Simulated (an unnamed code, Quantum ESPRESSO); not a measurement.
# Ga2S2, 1 layer: the energy at a withheld member of a series

Method. Quantum ESPRESSO 7.5, PBE, GBRV ultrasoft. Cell and atoms are first relaxed; each strained cell is then held and the atoms relax in it. A periodic run with 15 Å of vacuum in the starting cell gives the vacuum levels, and bands follow along a path. The series steps biaxial strain. Energies count from the lowest.

```
biaxial strain  energy (eV)
          -4 %       0.1364
          -3 %       0.0767
          -2 %       0.0348
          -1 %       0.0096
           0 %       0.0000
           1 %       0.0049
           3 %       0.0539
           4 %       0.0961
```

To predict: What is the energy at 2 %?

**Fit.** The rows at 1 % and 3 % give a slope of (0.0539 − (0.0049))/(3 − (1)) = 0.0245, so a straight line gives 0.0294 eV. A parabola through these and the row at 0 % gives 0.0229 eV.

**Check.** 0.0232 eV. The line misses by +0.0062 and the parabola by −0.0003 eV. The parabola does better.

**Limits.** Semilocal gaps are too small; the 1×1 cell can't ripple over many cells under compression as a free sheet would. No spin-orbit coupling.

Measured cost of this study's runs, whether or not they are used above (PBE, GaS, 4 atoms), all on 4 MPI ranks of Arm Neoverse V1, shared host:

| program | run | k-mesh | cutoff | runs | wall time |
| --- | --- | --- | --- | --- | --- |
| Quantum ESPRESSO's pw.x | relaxation of atoms | 12×12×1 | 50 Ry | 9 | 47 s to 5.4 min each |
| Quantum ESPRESSO's pw.x | SCF | 12×12×1 | 40 Ry | 9 | 29 to 36 s each |
| Quantum ESPRESSO's pp.x | post-processing | – | – | 9 | 0.97 to 1.1 s each |
| Quantum ESPRESSO's pw.x | bands at fixed density | – | 40 Ry | 9 | 36 to 40 s each |

Each time is that of one step. Some steps read the files of earlier runs, which need not all be listed here.

[Logs are printed without paths, hosts, clocks, repeated set-up lines and the standing remarks that a program may print on its own settings, such as how far it seeks lower states.]
